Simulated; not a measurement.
# linear Pd chain: one bond drawn out, part 2 of 4

Wanted: the passage from contact to tunnelling in a linear Pd chain.

DFT RPBE, plane waves, PAW; relaxation of a chain's period (the session's first sound run).

So far. Step 2 (The relaxed wire): The cell's length comes to 2.488 Å with an absolute moment of 0.69 μB a cell.

## 3. Bands of the perfect wire

This step: DFT RPBE, plane waves, PAW; channels and complex bands of a perfect chain.

At the relaxed period the Bloch states of the perfect chain are found at each energy: those that move forward count the open channels, and those that decay describe how a disturbance dies away inside the wire itself. An energy step of 0.035 eV is under the 0.039 eV that the program asks for its thermal average at 300 K.

Contents of input.yaml:

```yaml
crystal:
  lattice:
    - [7.5, 0.0, 0.0]
    - [0.0, 7.5, 0.0]
    - [0.0, 0.0, 2.4883224831]
  atoms:
    - { symbol: Pd, position: [0.5, 0.5, 0.0], spin: 0.59 }
magnetization:
  spin_polarized: true
kpoints:
  mp_grid: { grid: [1, 1, 33] }
scf:
  occupations: { method: fermi_dirac, width: 0.05 }
hamiltonian:
  xc: rpbe
output:
  transmission:
    e_range: [-2, 2]
    de: 0.035
    kmesh: [1, 1]
    reduced_basis: true
    leads: [[0, 0]]
```

Command:

```
dft run input.yaml --threads 4 --pin off --max-ram 8192MiB --backend cpu --events-out ev --progress --plain --runs-dir out
```

Numbers of over 12 decimals in the logs are rounded to 6 here.

What it wrote:

```text
[...]
Crystal: 1 atoms, lattice volume = 139.968 Å³
Basis set: ecut = 420 eV, 2729 PW (Γ)
Bands: 14, of which v1, the nominal top of the filled ones, is band 9 counted from 1 (8 counted from 0)
Symmetry: 16 space group operations
[...]
k-points: 17 of 33
[...]
Starting moments: Σ|m| = 0.59 μB on 1 of 1 site
[...]
SCF iter   1: F=—  HF=-6979.355756 eV  |F-HF|=—  |Δ(HF+E_count)|=         —  Δρ=3.24e-2 (↑3.24e-2 ↓2.29e-2)  dr2=5.23e0  dr2_m=7.96e-2  M=0.318 μB ∫|m|=0.324 μB  β_m=0.30  ethr=3.10e-3  ⟨swp⟩=4.7  Hψ=2365  notcnv=0
[...]
SCF iter   2: F=—  HF=-6978.756976 eV  |F-HF|=—  |Δ(HF+E_count)|=   5.99e-1  Δρ=1.80e-2 (↑1.80e-2 ↓1.48e-2)  dr2=1.85e0  dr2_m=3.17e-2  M=0.365 μB ∫|m|=0.367 μB  β_m=0.30  ethr=3.10e-3  ⟨swp⟩=2.4  Hψ=1082  notcnv=0  defer=10
spin-set hold released at iteration 2 (site moments show no strong build): the magnetisation degrees of freedom join the quasi-Newton model from the next iteration; the mixer history was kept
SCF iter   3: F=—  HF=-6978.436517 eV  |F-HF|=—  |Δ(HF+E_count)|=   3.20e-1  Δρ=7.43e-3 (↑4.41e-3 ↓7.43e-3)  dr2=1.32e-1  dr2_m=1.20e-2  M=0.448 μB ∫|m|=0.448 μB  β_m=0.30  ethr=3.10e-3  ⟨swp⟩=2.2  Hψ=796  notcnv=0  defer=10
[...]
SCF iter  12: F=-6978.462702 eV  HF=-6978.462702 eV  |F-HF|=9.67e-10  |Δ(HF+E_count)|=   3.65e-9  Δρ=6.86e-7 (↑6.86e-7 ↓3.90e-7)  dr2=8.70e-10  dr2_m=2.09e-10  M=0.697 μB ∫|m|=0.698 μB  ethr=5.61e-11  ⟨swp⟩=3.6  Hψ=1530  notcnv=0
SCF 1 converged in 12 iterations: F = -6978.462702 eV  dr2 = 8.70e-10
[...]
transmission: 8 of 48 steps passed
transmission: 12 of 48 steps passed
[...]
transmission: 48 of 48 steps passed
SCF converged after 12 iterations
Magnetization: 0.6968 μB (9.3484 up, 8.6516 down)
Absolute magnetization: 0.6979 μB (∫|ρ↑−ρ↓|, with the PAW one-centre terms)
[...]
Per-site moments (μB) at R_I (Å): [(0.590639, 1.026433)]
Free energy (F): -6978.462702 eV
[...]
Internal energy: -6978.447389 eV  (E = F + TS)
E sigma→0 (E₀):  -6978.455046 eV
Entropy (-TS):   -0.015313 eV (-15.313 meV/atom)
Fermi energy:    -2.535590 eV
[...]
--- Band table (eV; the first three rows and the last of 34) ---
  k-point 0 ↑: bands = [... 5 lower, -3.9210, -3.9154, -3.1766, -2.6686, -2.6686, 1.0000, 1.0000, 2.1559, ... 1 higher]
  k-point 1 ↑: bands = [... 5 lower, -3.9156, -3.9100, -3.1598, -2.7104, -2.7104, 1.0428, 1.0428, 2.1772, ... 1 higher]
  k-point 2 ↑: bands = [... 5 lower, -3.8997, -3.8943, -3.1093, -2.8298, -2.8298, 1.1664, 1.1664, 2.2410, ... 1 higher]
  k-point 16 ↓: bands = [... 5 lower, -5.0096, -2.9573, -2.9563, -2.1053, 2.4722, 5.4648, 7.0751, 7.0751, ... 1 higher]
--- Transmission ---
  basis      : 497 plane waves across, 4 finite elements along
  points     : 1, standing for a mesh of 1 x 1
  filling    : by the input's occupations and mesh, since the crystals that have channels conduct as metals do. If one of these is a semiconductor, that mesh has misplaced its level
  energies   : 115 from -2.000000 to 1.990000 eV about the Fermi level, 0.035000 eV apart; the leads are filled to 0.000000 eV, and channels, transmission and decay are at -0.005000 eV
  crystal 0  : Pd1, at the sites [0, 0], period 2.4883 Å: whole cells are its period
    offset         : up to 0.0000 Å between an atom of the period and one for which it stands
    filled         : 14.9 meV over the level at which it is neutral
    channels       : 1.000000e0 up, 4.000000e0 down
    conductance    : 3.4761e14 S/m² at 300 K; may be off by some 0.0 % by where its bands' edges are placed, 0.7 % from the distance to neutral
```

It took 24 s on 4 threads of Arm Neoverse V2, shared host; peak memory 0.27 GiB.

Numbers from this step:

* energy at zero smearing: -6978.4550 eV
* total moment: 0.6968 μB
* absolute moment: 0.6979 μB
* channels at the energy nearest the Fermi level, spin up: 1
* channels at the energy nearest the Fermi level, spin down: 4
* conductance of the lead as this run defines it: 2.524 G₀
* band gap: 0 eV

Table of open channels of the lead by energy, zero at the Fermi level:

```
energy (eV)  spin up  spin down
     -2.000        3          3
     -1.790        3          3
     -1.615        3          3
     -1.405        3          3
     -1.195        5          3
     -0.985        5          5
     -0.810        5          5
     -0.600        4          5
     -0.390        4          4
     -0.215        4          4
     -0.005        1          4
      0.205        1          4
      0.415        1          4
      0.590        1          1
      0.800        1          1
      1.010        1          1
      1.185        1          1
      1.395        1          1
      1.605        1          1
      1.815        1          1
```

Spin up; the slowest values at each energy, most degenerate partners merged, listed up to 1.5 1/Å. Table of Im kz of the slowest decaying states by energy, zero at the Fermi level:

```
energy (eV)  decay 1 (Å⁻¹)  decay 2 (Å⁻¹)  decay 3 (Å⁻¹)  decay 4 (Å⁻¹)
     -2.000          0.691          0.733          0.739           1.36
     -1.790          0.613           0.62          0.636           1.34
     -1.615          0.476          0.484          0.586           1.32
     -1.405          0.145          0.165          0.519           1.30
     -1.195          0.442           1.27           1.31           1.42
     -0.985          0.348           1.25           1.29           1.40
     -0.810          0.243           1.23           1.27           1.38
     -0.600          0.379          0.379           1.21           1.25
     -0.390          0.549           1.18           1.23           1.33
     -0.215          0.643          0.643           1.16           1.21
     -0.005          0.126          0.131          0.729          0.729
      0.205          0.205          0.240          0.796          0.796
      0.415          0.252          0.315          0.851           1.09
      0.590          0.280          0.365          0.891          0.891
      0.800          0.307          0.417          0.932          0.932
      1.010          0.326          0.461          0.967          0.968
      1.185          0.338          0.493          0.985          0.994
      1.395          0.347          0.528          0.955           1.02
      1.605          0.352          0.559          0.924           1.03
      1.815          0.352          0.587          0.892           1.01
```

Spin down; the slowest values at each energy, most degenerate partners merged, listed up to 1.5 1/Å. Im kz of the slowest decaying states against energy, zero at the Fermi level:

```csv
energy (eV),decay 1 (Å⁻¹),decay 2 (Å⁻¹),decay 3 (Å⁻¹),decay 4 (Å⁻¹)
-2.0000,0.752,0.863,0.871,1.37
-1.7550,0.694,0.764,0.771,1.34
-1.5100,0.630,0.636,0.644,1.32
-1.2650,0.448,0.456,0.558,1.29
-0.9850,0.461,1.26,1.29,1.40
-0.7400,0.354,1.23,1.27,1.38
-0.4950,0.194,1.20,1.24,1.35
-0.2500,0.386,0.386,1.18,1.22
-0.0050,0.570,0.571,1.15,1.19
0.2400,0.686,0.687,1.12,1.17
0.4850,0.0688,0.0969,0.772,0.772
0.7650,0.190,0.254,0.847,0.847
1.0100,0.241,0.335,0.900,0.900
1.2550,0.275,0.398,0.945,0.945
1.5000,0.298,0.450,0.949,0.983
1.7450,0.311,0.495,0.912,1.01
```

By hand: the program gives 3.4761 × 10^14 S/m² over the cell's cross-section of 56.25 Å² = 5.625 × 10^-19 m², so one cell conducts 1.955 × 10^-4 S. Divided by G0 = 2e²/h = 7.748 × 10^-5 S this is 2.52 G0, a resistance of 5.11 kΩ.

At the computed energy nearest the Fermi level there are 1 spin-up and 4 spin-down channels, and the thermal average gives 2.52 G₀.

## 4. Transmission between the leads, stretch of the bond -0.2 Å, k-mesh 1×1×5

This step: DFT RPBE, plane waves, PAW; transmission of a junction in a chain.

System of this step: linear Pd chain. The cell holds 12 atoms: 12 Pd. Cell: a = 7.500 Å, b = 7.500 Å, c = 29.660 Å, α = 90.0°, β = 90.0°, γ = 90.0°. Vacuum lies along a and b. The structure's axis is c.

The cell is now read as a scatterer between two semi-infinite leads, named by two sites one period apart. The scattering states in its self-consistent potential are matched to the leads' states at each energy. One point across is taken, as for a wire in vacuum.

Contents of input.yaml:

```yaml
crystal:
  lattice:
    - [7.5, 0.0, 0.0]
    - [0.0, 7.5, 0.0]
    - [0.0, 0.0, 29.659869797]
  atoms:
    - { symbol: Pd, position: [0.5, 0.5, 0.0], spin: 0.59 }
    - { symbol: Pd, position: [0.5, 0.5, 0.08389526], spin: 0.59 }
    - { symbol: Pd, position: [0.5, 0.5, 0.16779052], spin: 0.59 }
    - { symbol: Pd, position: [0.5, 0.5, 0.251685779], spin: 0.59 }
    - { symbol: Pd, position: [0.5, 0.5, 0.335581039], spin: 0.59 }
    - { symbol: Pd, position: [0.5, 0.5, 0.419476299], spin: 0.59 }
    - { symbol: Pd, position: [0.5, 0.5, 0.496628441], spin: 0.59 }
    - { symbol: Pd, position: [0.5, 0.5, 0.580523701], spin: 0.59 }
    - { symbol: Pd, position: [0.5, 0.5, 0.664418961], spin: 0.59 }
    - { symbol: Pd, position: [0.5, 0.5, 0.748314221], spin: 0.59 }
    - { symbol: Pd, position: [0.5, 0.5, 0.83220948], spin: 0.59 }
    - { symbol: Pd, position: [0.5, 0.5, 0.91610474], spin: 0.59 }
magnetization:
  spin_polarized: true
kpoints:
  mp_grid: { grid: [1, 1, 5] }
scf:
  occupations: { method: fermi_dirac, width: 0.05 }
hamiltonian:
  xc: rpbe
output:
  transmission:
    e_range: [-2, 2]
    de: 0.035
    kmesh: [1, 1]
    reduced_basis: true
    leads: [[11, 0]]
  dos: { projected: true, e_range: [-4, 3] }
  write_potential: true
  write_density: true
  volumetric_format: npy
```

What it wrote:

```text
[...]
Crystal: 12 atoms, lattice volume = 1668.368 Å³
Basis set: ecut = 420 eV, 32611 PW (Γ)
Bands: 134, of which v1, the nominal top of the filled ones, is band 108 counted from 1 (107 counted from 0)
Symmetry: 16 space group operations
[...]
k-points: 3 of 5
[...]
Starting moments: Σ|m| = 7.08 μB on 12 of 12 sites
[...]
SCF iter   1: F=—  HF=-83752.403543 eV  |F-HF|=—  |Δ(HF+E_count)|=         —  Δρ=3.28e-2 (↑3.28e-2 ↓2.32e-2)  dr2=6.66e1  dr2_m=9.92e-1  M=3.761 μB ∫|m|=3.846 μB  β_m=0.30  ethr=3.10e-3  ⟨swp⟩=6.7  Hψ=3375  notcnv=0
[...]
SCF iter  23: F=-83741.397151 eV  HF=-83741.397151 eV  |F-HF|=6.26e-9  |Δ(HF+E_count)|=   1.48e-9  Δρ=4.59e-7 (↑3.94e-7 ↓4.59e-7)  dr2=5.33e-9  dr2_m=1.97e-9  M=7.936 μB ∫|m|=7.954 μB  ethr=2.50e-11  ⟨swp⟩=3.0  Hψ=1690  notcnv=0
SCF 1 converged in 23 iterations: F = -83741.397151 eV  dr2 = 5.33e-9
[...]
the search or the solves at the SCF's close seem to have found levels that the self-consistency loop had missed (the run counts 2). By its estimate they hold under 1e-12 electrons; where the run keeps them, the occupations were computed again with them
transmission: 76 of 456 steps passed
transmission: 114 of 456 steps passed
[...]
transmission: 456 of 456 steps passed
WARN: The output density's exchange-correlation potential varies sharply where the density is thin. Do not read a vacuum level from v_tot or v_xc, or from such a field of the output density. On a cell that repeats whose density bears no net charge and no dipole along the vacuum's axis use v_es (v_loc + v_h of the components); under efield.dipole_correction with no amplitude use v_es + v_field, which holds any externa [...]
SCF converged after 23 iterations
Magnetization: 7.9361 μB (111.9680 up, 104.0320 down)
Absolute magnetization: 7.9535 μB (∫|ρ↑−ρ↓|, with the PAW one-centre terms)
[...]
Per-site moments (μB) at R_I (Å): [(0.574785, 1.026433), (0.581686, 1.026433), (0.564839, 1.026433), (0.536307, 1.026433), (0.532001, 1.026433), (0.569577, 0.943933), (0.569577, 0.943933), (0.532001, 1.026433), (0.536307, 1.026433), (0.564839, 1.026433), (0.581686, 1.026433), (0.574785, 1.026433)]
Free energy (F): -83741.397151 eV
[...]
Internal energy: -83741.191016 eV  (E = F + TS)
E sigma→0 (E₀):  -83741.294084 eV
Entropy (-TS):   -0.206135 eV (-17.178 meV/atom)
Fermi energy:    -2.521720 eV
[...]
--- Band table (eV; the first three rows and the last of 6) ---
  k-point 0 ↑: bands = [... 104 lower, -2.9216, -2.9216, -2.8137, -2.7901, -2.6534, -2.6355, -2.6213, -2.6213, ... 22 higher]
  k-point 1 ↑: bands = [... 104 lower, -2.9021, -2.8255, -2.8255, -2.7482, -2.7194, -2.6342, -2.6342, -2.5752, ... 22 higher]
  k-point 2 ↑: bands = [... 104 lower, -2.9205, -2.8364, -2.7439, -2.7439, -2.6704, -2.6704, -2.6619, -2.5969, ... 22 higher]
  k-point 2 ↓: bands = [... 104 lower, -2.6097, -2.5309, -2.1928, -2.1928, -2.1897, -2.1651, -2.1141, -2.1141, ... 22 higher]
--- Transmission ---
  basis      : 497 plane waves across, 38 finite elements along
  points     : 1, standing for a mesh of 1 x 1
[...]
crystal 0  : Pd1, at the sites [11, 0], period 2.4883 Å, over 29.86 Å; its Hamiltonian steps by up to 11.8 meV
[...]
filled         : 14.9 meV over the level at which it is neutral
    channels       : 1.000000e0 up, 4.000000e0 down
[...]
junction   : crystal 0 to crystal 0, -0.55 to 26.63 Å
    transmission   : 9.883204e-1 up, 3.789517e0 down
    error estimate : 1.701837e-4 up, 1.606660e-3 down from the reduction of the transverse basis, at the most 6.229174e-3 at -0.775000 eV
    conductance    : 3.3180e14 S/m² at 300 K (3.3179e14 on every other energy)
    error estimate : 0.0 % from the energy spacing and 0.0 % from band edges of the leads and from resonances (wavevectors taken as independent; lower de), 0.0 % from the reduction of the transverse basis, 0.9 % from the steps of its leads' Hamiltonians or their offsets (lay more layers), 0.5 % from the distance to neutral
    resistance     : 1.5591e-4 Ω µm² beyond half of each lead's own
```

Elapsed: 2 min, on 4 threads; peak memory 3.6 GiB; 7.5 min of CPU time.

This step gave:

| Item | Value |
| --- | --- |
| energy at zero smearing | -83741.2941 eV |
| total moment | 7.936 μB |
| absolute moment | 7.954 μB |
| transmission at the energy nearest the Fermi level, spin up | 0.9883 |
| transmission at the energy nearest the Fermi level, spin down | 3.790 |
| step of the lead's Hamiltonian | 11.8 meV |
| conductance of the lead as this run defines it | 2.541 G₀ |
| conductance of the junction | 2.409 G₀ |

Transmission against energy, zero at the Fermi level:

```
energy (eV)  spin up  spin down
      -2.00     2.63       2.40
      -1.90     2.68       2.49
      -1.79     2.72       2.53
      -1.69     2.76       2.56
      -1.58     2.78       2.59
      -1.48     2.79       2.63
      -1.37     2.83       2.67
      -1.23     4.75       2.72
      -1.12     4.75       2.74
      -1.09     4.82       2.75
      -1.02     4.74       3.35
      -0.92     4.55       4.56
      -0.81     3.42       4.66
      -0.78     3.75       4.73
      -0.70     2.88       4.75
      -0.60     3.43       4.60
      -0.49     3.73       3.56
      -0.39     3.87       2.94
      -0.32     3.90       3.44
      -0.28     3.89       3.54
      -0.18     3.61       3.70
      -0.07     1.26       3.77
      -0.01    0.988       3.79
       0.07    0.987       3.80
       0.17    0.986       3.80
       0.28    0.988       3.75
       0.38    0.991       3.58
       0.48    0.994      0.992
       0.59    0.996      0.994
       0.69    0.998      0.995
       0.80    0.999      0.996
       0.91    0.999      0.997
       1.01    1.000      0.998
       1.11    1.000      0.999
       1.22    1.000      0.999
       1.36    1.000      1.000
       1.47    1.000      1.000
       1.57    1.000      1.000
       1.68    1.000      1.000
       1.78    1.000      1.000
       1.89    1.000      1.000
       1.99    1.000          1
```

The open channels of the lead by energy, zero at the Fermi level:

(Unchanged from step 3.)

Projected DOS an atom over height of the atomic layer and energy from the Fermi level. Layers: Pd Pd Pd Pd Pd Pd Pd Pd Pd Pd Pd Pd (hydrogen named only where alone); broadened by a Gaussian of 0.15 eV, since few k-points sample the long cell.

Ten even steps from '_' (0.00 states/eV) to '@' (6.19 states/eV), each cell a mean:
```
________________________
________________________
________________________
________________________
..........::::..........
::::::::..::::..::::::::
------------------------
++++++++==----==++++++++
######%%##++++##%%######
@@@@@@@@@@****@@@@@@@@@@
%%%%%%##%%####%%##%%%%%%
++++++==++****++==++++++
::::::::--====--::::::::
::::::::::....::::::::::
::::::::::....::::::::::
--------::....::--------
::::::::::::::::::::::::
::::::....----....::::::
....____..::::..____....
________..::::..________
________________________
......____________......
```
Columns: height of the atomic layer (Å) from 2.5e-9 to 27.2; rows upwards: energy from the Fermi level (eV) from -3.98 to 1.47.

Site moment by atom:

```
atom  site moment (μB)
 Pd1             0.575
 Pd2             0.582
 Pd3             0.565
 Pd4             0.536
 Pd5             0.532
 Pd6             0.570
 Pd7             0.570
 Pd8             0.532
 Pd9             0.536
Pd10             0.565
Pd11             0.582
Pd12             0.575
```

By hand: the program gives 3.3180 × 10^14 S/m² over the cell's cross-section of 56.25 Å² = 5.625 × 10^-19 m², so one cell conducts 1.866 × 10^-4 S. Divided by G0 = 2e²/h = 7.748 × 10^-5 S this is 2.41 G0, a resistance of 5.36 kΩ.

The conductance is 2.41 G₀, with 1 spin-up and 4 spin-down channels open in the lead. The lead's Hamiltonian steps by 11.8 meV, which the program lets pass, though it counts in the error estimate.

(Part 2 of 4 ends here.)

[Logs are printed without paths, hosts, clocks, repeated set-up lines and the standing remarks that a program may print on its own settings, such as how far it seeks lower states.]

[Hosts, paths, dates, database ids (printed as entryN), source tags and the programs' standing remarks are cut or masked in the printed files.]
